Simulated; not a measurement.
# YI3 bilayer (AB) in a perpendicular field, part 2 of 3

Aim: how the YI3 bilayer (AB) screens a field along its normal, and what the field does to its bands. A positive field points along +c.

Plane-wave DFT, PBE-D3(BJ), built-in PAW (the session's first sound run).

So far, gap on the k-mesh (eV): step 2 (relaxation) 2.79.

**3. Single point, field 0, start network**

A sawtooth potential applies the field, turning back in the middle of the vacuum. With the dipole correction the typed value is the field outside the slab. The induced dipole is small, so the SCF threshold is tight.

The cell differs from the one that the last finished run ended in (c 52.380 → 28.426 Å).

input.yaml

```yaml
crystal:
  lattice:
    - [7.4546581051, 0.0, 0.0]
    - [-3.7273290526, 6.4559232956, 0.0]
    - [0.0, 0.0, 28.425542282]
  atoms:
    - { symbol: I, position: [0.6585459335, -0.0003381513, 0.316616651] }
    - { symbol: I, position: [0.0003381513, 0.6588840848, 0.316616651] }
    - { symbol: I, position: [0.3411159152, 0.3414540665, 0.316616651] }
    - { symbol: "Y", position: [0.3333333333, 0.6666666667, 0.3787065821] }
    - { symbol: "Y", position: [0.6666666667, 0.3333333333, 0.3784478339] }
    - { symbol: I, position: [0.3404403832, 0.0004161721, 0.4402764361] }
    - { symbol: I, position: [-0.0004161721, 0.3400242111, 0.4402764361] }
    - { symbol: I, position: [0.6599757889, 0.6595596168, 0.4402764361] }
    - { symbol: I, position: [0.3262262835, 0.3329171613, 0.5597235639] }
    - { symbol: I, position: [0.6670828387, 0.9933091222, 0.5597235639] }
    - { symbol: I, position: [0.0066908778, 0.6737737165, 0.5597235639] }
    - { symbol: "Y", position: [0.0, 0.0, 0.6215521661] }
    - { symbol: "Y", position: [0.3333333333, 0.6666666667, 0.6212934179] }
    - { symbol: I, position: [0.0081207332, 0.3336714846, 0.683383349] }
    - { symbol: I, position: [0.6663285154, 0.6744492485, 0.683383349] }
    - { symbol: I, position: [0.3255507515, 0.9918792668, 0.683383349] }
kpoints:
  mp_grid: { grid: [6, 6, 1] }
  band_path:
    path: [[0, 0, 0], [0.5, 0, 0], [0.33333333, 0.33333333, 0], [0, 0, 0]]
    npoints: 16
hamiltonian:
  xc: pbe
  dispersion: d3bj
scf:
  occupations: { method: fermi_dirac, width: 0.02585 }
  convergence: { dr2_threshold: 1.0e-10 }
efield:
  axis: 3
  dipole_correction: true
  ramp_position: 0.97
  ramp_width: 0.06
  amplitude: 0
output:
  dos: { projected: true, e_range: [-6, 5] }
  bader: true
  write_potential: true
  write_density: true
  volumetric_format: npy
  elf: true
```

On the command line:

```
$ dft run input.yaml --threads 4 --pin off --max-ram 12288MiB --backend cpu --events-out ev --progress --plain --runs-dir out
```

Numbers of over 12 decimals in the logs are rounded to 6 here.

Log:

```text
[...]
Crystal: 16 atoms, lattice volume = 1368.028 Å³
Basis set: ecut = 420 eV, 26819 PW (Γ)
Bands: 149, of which v1, the nominal top of the filled ones, is band 124 counted from 1 (123 counted from 0)
Symmetry: 3 space group operations
k-points: 8 of 36 (time reversal used)
[...]
SCF iter   1: F=—  HF=-105576.563797 eV  |F-HF|=—  |Δ(HF+E_count)|=         —  Δρ=5.26e-4  dr2=8.05e-3  ethr=1.77e-3  p=0.000 e·Å  D=3.12e-13 V/Å  ΔV_dip=-0.00 eV  dr2_dipole=6.99e-9  V_vac-E_F(+/−)=5.06/5.06 eV  ⟨swp⟩=7.0  Hψ=4937  notcnv=0  defer=34
efield: sawtooth ramp at fractional position 0.9700 (set: `efield.ramp_position`, or a place that a band, a saddle search or an elastic batch's reference lends), width 0.0600; the density the first Hamiltonian is built on has a dipole p = 0.000 e·Å; the dipole correction subtracts the counter field D = 3.12e-13 V/Å, which shifts the + side's vacuum level by -0.00 eV against the − side's; the planar-averaged density in the ramp window peaks in size at 1.0e-5 e/Å³
[...]
SCF iter   2: F=—  HF=-105576.569690 eV  |F-HF|=—  |Δ(HF+E_count)|=   5.89e-3  Δρ=3.57e-4  dr2=3.45e-3  ethr=3.25e-6  p=-0.000 e·Å  D=-8.81e-6 V/Å  ΔV_dip=0.00 eV  dr2_dipole=1.29e-8  V_vac-E_F(+/−)=5.03/5.03 eV  ⟨swp⟩=3.0  Hψ=2643  notcnv=0  defer=143
[...]
SCF iter  11: F=-105576.570758 eV  HF=-105576.570758 eV  |F-HF|=8.73e-11  |Δ(HF+E_count)|=  8.73e-11  Δρ=2.25e-8  dr2=1.04e-11  ethr=1.00e-12  p=-0.000 e·Å  D=-2.00e-8 V/Å  ΔV_dip=0.00 eV  dr2_dipole=8.56e-13  V_vac-E_F(+/−)=5.03/5.03 eV  ⟨swp⟩=14.6  Hψ=5735  notcnv=0
SCF 1 converged in 11 iterations: F = -105576.570758 eV  dr2 = 1.04e-11
[...]
NSCF: frozen V_eff on 49 k-points
efield: sawtooth ramp at fractional position 0.9700 (kept from the solve that this one continues, or follows in the run), width 0.0600; the density the first Hamiltonian is built on has a dipole p = -0.000 e·Å; the dipole correction subtracts the counter field D = -2.00e-8 V/Å, which shifts the + side's vacuum level by +0.00 eV against the − side's; the planar-averaged density in the ramp window peaks in size at 1.0e-5 e/Å³
[...]
SCF converged after 11 iterations
Free energy (F): -105576.570758 eV
[...]
Internal energy: -105576.570758 eV  (E = F + TS)
E sigma→0 (E₀):  -105576.570758 eV
Fermi energy:    0.331900 eV
Dipole field:    D = -0.000000 V/Å  (p = -0.000004 e·Å, saw-weighted, corrected)
Work function:   Φ+ = 5.0302 eV   Φ− = 5.0302 eV
Levels:          The Fermi level and band energies are counted from a zero that moves with the ramp; work functions are not
[...]
--- Band table (eV; the first three rows and the last of 8) ---
  k-point 0: bands = [... 120 lower, -1.1206, -1.1206, -1.0526, -1.0526, 2.2565, 2.2828, 2.2828, 2.2951, ... 21 higher]
  k-point 1: bands = [... 120 lower, -1.2869, -1.1860, -1.1810, -1.1076, 2.1396, 2.1679, 2.1814, 2.2423, ... 21 higher]
  k-point 2: bands = [... 120 lower, -1.3812, -1.2624, -1.2349, -1.1900, 1.8840, 1.9232, 2.0497, 2.0861, ... 21 higher]
  k-point 7: bands = [... 120 lower, -1.3554, -1.3166, -1.3166, -1.2978, 1.8003, 1.8233, 1.8233, 1.8527, ... 21 higher]
--- Bader charges: 16 sites ---
  site symbol  charge [e]  shift [e]
     0      I     -0.6270     0.0000
     1      I     -0.6270     0.0000
     2      I     -0.6270     0.0000
     3      Y      1.8780     0.0000
     4      Y      1.8777     0.0000
     5      I     -0.6249     0.0000
     6      I     -0.6249     0.0000
     7      I     -0.6250     0.0000
     8      I     -0.6249     0.0000
     9      I     -0.6249     0.0000
    10      I     -0.6249     0.0000
    11      Y      1.8777     0.0000
    12      Y      1.8780     0.0000
    13      I     -0.6270     0.0000
    14      I     -0.6270     0.0000
    15      I     -0.6270     0.0000
  estimated error of the sums over rays = 3.0e-4 e
```

The job ended after 3.5 min (4 threads of Intel Xeon Platinum 8259CL at 2.50GHz (Skylake/Cascade Lake), shared host; peak memory 7.9 GiB).

The column dr2 measures how far the density is from self-consistency, as an energy; F and HF (Harris–Foulkes) agree once it is small.

Numbers from this step:

| Quantity | Value |
| --- | --- |
| dipole along the normal | -3.75e-6 e·Å |
| gap along the path | 2.787 eV |
| smallest direct gap along the path | 2.946 eV |
| ionisation energy, upper face | 6.415 eV |
| electron affinity, upper face | 3.627 eV |
| gap, the smaller of path and mesh | 2.787 eV |

Running mean over a fixed 2.5 Å (it still follows the layers) of the planar mean; the ramp of the sawtooth is left out. Table of electron's electrostatic potential energy less the Fermi level by z:

```
z (Å)  electron's electrostatic potential energy less the Fermi level (eV)
  3.5                                                                 5.03
  4.0                                                                 5.03
  4.5                                                                 5.03
  5.0                                                                 5.03
  5.5                                                                 5.02
  6.0                                                                 4.99
  6.5                                                                 4.87
  7.0                                                                 4.30
  7.5                                                                 3.17
  8.0                                                                 1.97
  8.5                                                                0.569
  9.0                                                               -0.742
  9.5                                                                -1.98
 10.0                                                                -2.62
 10.5                                                                -2.87
 11.0                                                                -2.88
 11.5                                                                -2.67
 12.0                                                                -2.07
 12.5                                                               -0.851
 13.0                                                                0.432
 13.5                                                                 1.67
 14.0                                                                 2.19
 14.5                                                                 2.17
 15.0                                                                 1.51
 15.5                                                                0.240
 16.0                                                                -1.05
 16.5                                                                -2.19
 17.0                                                                -2.72
 17.5                                                                -2.90
 18.0                                                                -2.85
 18.5                                                                -2.56
 19.0                                                                -1.82
 19.5                                                               -0.546
 20.0                                                                0.774
 20.5                                                                 2.15
 21.0                                                                 3.34
 21.5                                                                 4.44
 22.0                                                                 4.90
 22.5                                                                 5.00
 23.0                                                                 5.02
 23.5                                                                 5.03
 24.0                                                                 5.03
 24.5                                                                 5.03
 25.0                                                                 5.03
```

The density of states has structure finer than the step of the table below, so its rows give means over 0.25 eV, whole bins alone (the curve runs from -6 to 3.4 eV). Peaks (eV: height): -3.630: 66.6, -3.550: 63.3, -3.350: 66.6, -2.970: 48.5, -2.830: 64.6, -2.720: 58.4, -1.560: 47.9.

The density of states by energy, zero at the Fermi level of the run, which the smearing sets inside the gap; means over each step:

energy (eV), density of states (states/eV a cell) and a bar:
```
    -4.50        0.0 
    -4.25        9.9 #########
    -4.00       14.6 ##############
    -3.75       20.7 ####################
    -3.50       22.8 ######################
    -3.25       26.8 #########################
    -3.00       31.7 ##############################
    -2.75       31.0 #############################
    -2.50       25.9 ########################
    -2.25       23.3 ######################
    -2.00       24.8 #######################
    -1.75       28.6 ###########################
    -1.50       20.0 ###################
    -1.25        0.0 
    -1.00        0.0 
    -0.75        0.0 
    -0.50        0.0 
    -0.25        0.0 
     0.00        0.0 
     0.25        0.0 
     0.50        0.0 
     0.75        0.0 
     1.00        0.0 
     1.25        0.0 
     1.50       15.9 ###############
     1.75       24.9 ########################
     2.00        8.8 ########
     2.25        3.2 ###
     2.50       31.4 ##############################
     2.75       13.1 ############
     3.00        0.0 
     3.25        4.3 ####
```

Projected DOS per atom over height of the atomic layer and energy from the Fermi level. Layers: I3 Y2 I3 I3 Y2 I3 from below.

Ten even steps from '_' (0.00 states/eV) to '@' (3.81 states/eV), each cell a mean:
```
__::____::__
__++____++__
__@@____@@__
__##____##__
__##____##__
____________
____________
____________
____________
____________
____________
--__----__--
++__++++__++
++..++++..++
++--++++--++
**::----::**
::..====..::
::::::::::::
____________
____________
____________
____________
```
Columns: height of the atomic layer (Å) from 9 to 19.4 (not evenly spaced); rows upwards: energy from the Fermi level (eV) from -5.96 to 3.4.

The electronic bands at the labelled points (eV, zero at the Fermi level of the run, which the smearing sets inside the gap):

```
  point  band 121  band 122  band 123  band 124  band 125  band 126  band 127  band 128
      Γ     -1.45     -1.45     -1.38     -1.38      1.92      1.95      1.95      1.96
halfway     -1.68     -1.57     -1.54     -1.49      1.69      1.73      1.78      1.83
      M     -1.74     -1.67     -1.55     -1.54      1.40      1.42      1.66      1.69
halfway     -1.69     -1.65     -1.59     -1.58      1.44      1.45      1.57      1.60
      K     -1.69     -1.65     -1.65     -1.63      1.47      1.49      1.49      1.52
halfway     -1.74     -1.63     -1.55     -1.53      1.69      1.69      1.71      1.76
      Γ     -1.45     -1.45     -1.38     -1.38      1.92      1.95      1.95      1.96
```

ELF in the ca plane at fractional y = 0.659, with atoms of I and Y within 0.2 Å of it. It is the smooth field of the valence electrons, not physical close to the nuclei.

Values, 11 rows by 16 columns, each cell a mean:
```
0.00 0.00 0.00 0.00 0.09 0.56 0.67 0.40 0.67 0.14 0.09 0.05 0.30 0.65 0.41 0.66
0.00 0.00 0.00 0.00 0.03 0.33 0.69 0.70 0.53 0.22 0.62 0.53 0.13 0.64 0.71 0.50
0.00 0.00 0.00 0.00 0.00 0.04 0.21 0.32 0.13 0.54 0.60 0.66 0.34 0.16 0.32 0.12
0.00 0.00 0.00 0.00 0.00 0.00 0.01 0.02 0.07 0.62 0.38 0.48 0.52 0.01 0.02 0.08
0.00 0.00 0.00 0.00 0.00 0.00 0.02 0.06 0.06 0.54 0.53 0.62 0.43 0.02 0.05 0.06
0.00 0.00 0.00 0.00 0.00 0.01 0.04 0.08 0.13 0.31 0.63 0.68 0.17 0.03 0.07 0.14
0.00 0.00 0.00 0.00 0.00 0.00 0.03 0.06 0.61 0.75 0.19 0.17 0.02 0.03 0.06 0.66
0.00 0.00 0.00 0.00 0.00 0.00 0.04 0.06 0.69 0.73 0.14 0.03 0.01 0.03 0.07 0.71
0.00 0.00 0.00 0.00 0.01 0.12 0.43 0.50 0.42 0.49 0.08 0.05 0.03 0.39 0.47 0.45
0.00 0.00 0.00 0.00 0.06 0.46 0.73 0.65 0.53 0.07 0.07 0.04 0.18 0.71 0.65 0.50
0.00 0.00 0.00 0.00 0.11 0.60 0.64 0.33 0.65 0.16 0.04 0.02 0.34 0.61 0.34 0.66
```
Columns run along c (16.0 Å, from fractional 0.07 to 0.63 of the cell), rows up along a (7.5 Å). Atoms in or near the plane, at fractional coordinates: I at (0.32, 0.00), Y at (0.38, 0.33), I at (0.44, 0.66), I at (0.56, 0.01), Y at (0.62, 0.33).

Electrostatic potential energy in the ca plane at fractional y = 0.659, with atoms of I and Y within 0.2 Å of it. With pseudopotentials it is smooth inside the atoms' cores, unlike the true potential.

Ten even steps from '0' (-38 eV) to '9' (5 eV), each cell a mean:
```
99558999999999998559964899999999999999999999
55468999999999999745546899999999999999999999
66789999999999999876678999999999999999999999
88999999877789999998899999987778999999999999
99999998644458999999999999975445799999999999
99999997468746999999999999855874689999999999
99999997489955899999999999747996589999999999
99999997469846999999999999846985589999999999
99999988644458999999999998864445799999999999
99988888876789999999998888887668999999999999
99876456788999999999987644678899999999999999
98751002689999999999985100268999999999999999
98730000478999999999873000047899999999999999
98720000478999999999872000037899999999999999
98740001589999999999875000158999999999999999
98874235789999999999887533578999999999999999
77887778899999999987788777789999999999999999
44578889999999999854457888999999999999999999
77458999999999998647755899999999999999999999
99658999999999998569974799999999999999999999
```
Columns run along c (16.0 Å, from fractional 0.31 to 0.87 of the cell; values clipped at the 3rd and 97th percentile), rows up along a (7.5 Å). Atoms in or near the plane, at fractional coordinates: I at (0.32, 0.00), Y at (0.38, 0.33), I at (0.44, 0.66), I at (0.56, 0.01), Y at (0.62, 0.33), I at (0.68, 0.67).

Valence density in the ca plane at fractional y = 0.659, with atoms of I and Y within 0.2 Å of it. It is the smooth field of the valence electrons, not physical close to the nuclei.

Ten steps, logarithmic in the rise over the least value, from '0' (0 e/Å³) to '9' (17 e/Å³), each cell a mean:
```
00000000000000001368974210000000000135897421
00000000000000001245643210000000000123565321
00000000000000000123322100001111000012333210
00000000000000000011111000112222100001111100
00000000000000000000000000124553210000000000
00000000000000000000000001236886310000000000
00000000000000000000000001247997320000000000
00000000000000000000000001236886310000000000
00000000000000000000000001234554210000000000
00000000000000000000000011122332100000000000
00000000000000000000001233221111000000000112
00000000000000000000002455421000000000000245
00000000000000000000013566631000000000001356
00000000000000000000013666641000000000001356
00000000000000000000012566531000000000001246
00000000000000000001112344310000000000111124
00000000000000000112222111100000000011222211
00000000000000001234433210000000000123443321
00000000000000001357863210000000000124786421
00000000000000001369984210000000000136998521
```
Columns run along c (16.0 Å, from fractional 0.07 to 0.63 of the cell), rows up along a (7.5 Å). Atoms in or near the plane, at fractional coordinates: I at (0.32, 0.00), Y at (0.38, 0.33), I at (0.44, 0.66), I at (0.56, 0.01), Y at (0.62, 0.33).

The gap is 2.79 eV, with the valence edge 6.41 eV and the conduction edge 3.63 eV under the upper vacuum level. Spin-orbit coupling, left out in this run, matters for the bands of elements this heavy.

**4. Atoms held, field 0.05 V/Å**

input.yaml, as its differences from that of step 3:

```diff
@@ -38,6 +38,4 @@
   ramp_width: 0.06
-  amplitude: 0
+  amplitude: 0.05
 output:
-  dos: { projected: true, e_range: [-6, 5] }
-  bader: true
   write_potential: true
@@ -45,2 +43 @@
   volumetric_format: npy
-  elf: true
```

Log:

```text
[...]
Crystal: 16 atoms, lattice volume = 1368.028 Å³
Basis set: ecut = 420 eV, 26819 PW (Γ)
Bands: 149, of which v1, the nominal top of the filled ones, is band 124 counted from 1 (123 counted from 0)
Symmetry: 3 space group operations
k-points: 8 of 36 (time reversal used)
[...]
k-point 0: bands = [... 120 lower, -1.1396, -1.1396, -1.0323, -1.0323, 2.2323, 2.2477, 2.2477, 2.3270, ... 21 higher]
  k-point 1: bands = [... 120 lower, -1.2787, -1.2023, -1.1746, -1.0893, 2.1125, 2.1559, 2.2013, 2.2299, ... 21 higher]
  k-point 2: bands = [... 120 lower, -1.3644, -1.2804, -1.2289, -1.1709, 1.8587, 1.9468, 2.0257, 2.1098, ... 21 higher]
  k-point 7: bands = [... 120 lower, -1.3731, -1.3486, -1.2799, -1.2776, 1.7777, 1.7831, 1.8612, 1.8751, ... 21 higher]
[key lines of the parts left out:]
SCF converged after 13 iterations
Free energy (F): -105576.574279 eV
Fermi energy:    0.329417 eV
Dipole field:    D = 0.018627 V/Å  (p = 0.140823 e·Å, saw-weighted, corrected)
```

The job ended after 2.9 min (4 threads; peak memory 7.4 GiB; 11 min of CPU time).

The dipole is 0.141 e·Å, and the gap 2.733 eV.

**5. Atoms held, field -0.05 V/Å**

input.yaml, as its differences from that of step 4:

```diff
@@ -38,3 +38,3 @@
   ramp_width: 0.06
-  amplitude: 0.05
+  amplitude: -0.05
 output:
```

Log:

```text
[...]
Crystal: 16 atoms, lattice volume = 1368.028 Å³
Basis set: ecut = 420 eV, 26819 PW (Γ)
Bands: 149, of which v1, the nominal top of the filled ones, is band 124 counted from 1 (123 counted from 0)
Symmetry: 3 space group operations
k-points: 8 of 36 (time reversal used)
[...]
k-point 0: bands = [... 120 lower, -1.1396, -1.1396, -1.0323, -1.0323, 2.2323, 2.2477, 2.2477, 2.3270, ... 21 higher]
  k-point 1: bands = [... 120 lower, -1.2787, -1.2023, -1.1746, -1.0893, 2.1125, 2.1559, 2.2013, 2.2299, ... 21 higher]
  k-point 2: bands = [... 120 lower, -1.3644, -1.2804, -1.2289, -1.1709, 1.8587, 1.9468, 2.0257, 2.1098, ... 21 higher]
  k-point 7: bands = [... 120 lower, -1.3731, -1.3486, -1.2799, -1.2776, 1.7777, 1.7831, 1.8612, 1.8751, ... 21 higher]
[key lines of the parts left out:]
SCF converged after 13 iterations
Free energy (F): -105576.574279 eV
Fermi energy:    0.329417 eV
Dipole field:    D = -0.018627 V/Å  (p = -0.140824 e·Å, saw-weighted, corrected)
```

The job ended after 2.9 min (4 threads; peak memory 7.4 GiB).

The dipole is -0.141 e·Å, and the gap 2.733 eV.

(Continued in part 3 of 3.)

[Logs are printed without paths, hosts, clocks, repeated set-up lines and the standing remarks that a program may print on its own settings, such as how far it seeks lower states.]

[Hosts, paths, dates, database ids (printed as entryN), source tags and the programs' standing remarks are cut or masked in the printed files.]

[Maps of the electrostatic potential energy from the program leave out the sawtooth potential of an applied field or a dipole correction, so their vacuum need not be flat; planar profiles and work functions include it.]

[The density of states shown here was stored with 400 of the rows of the run's finer table, so its peaks can read low, often by over a quarter, or be missed, and its means over a window can be off by a tenth or more.]
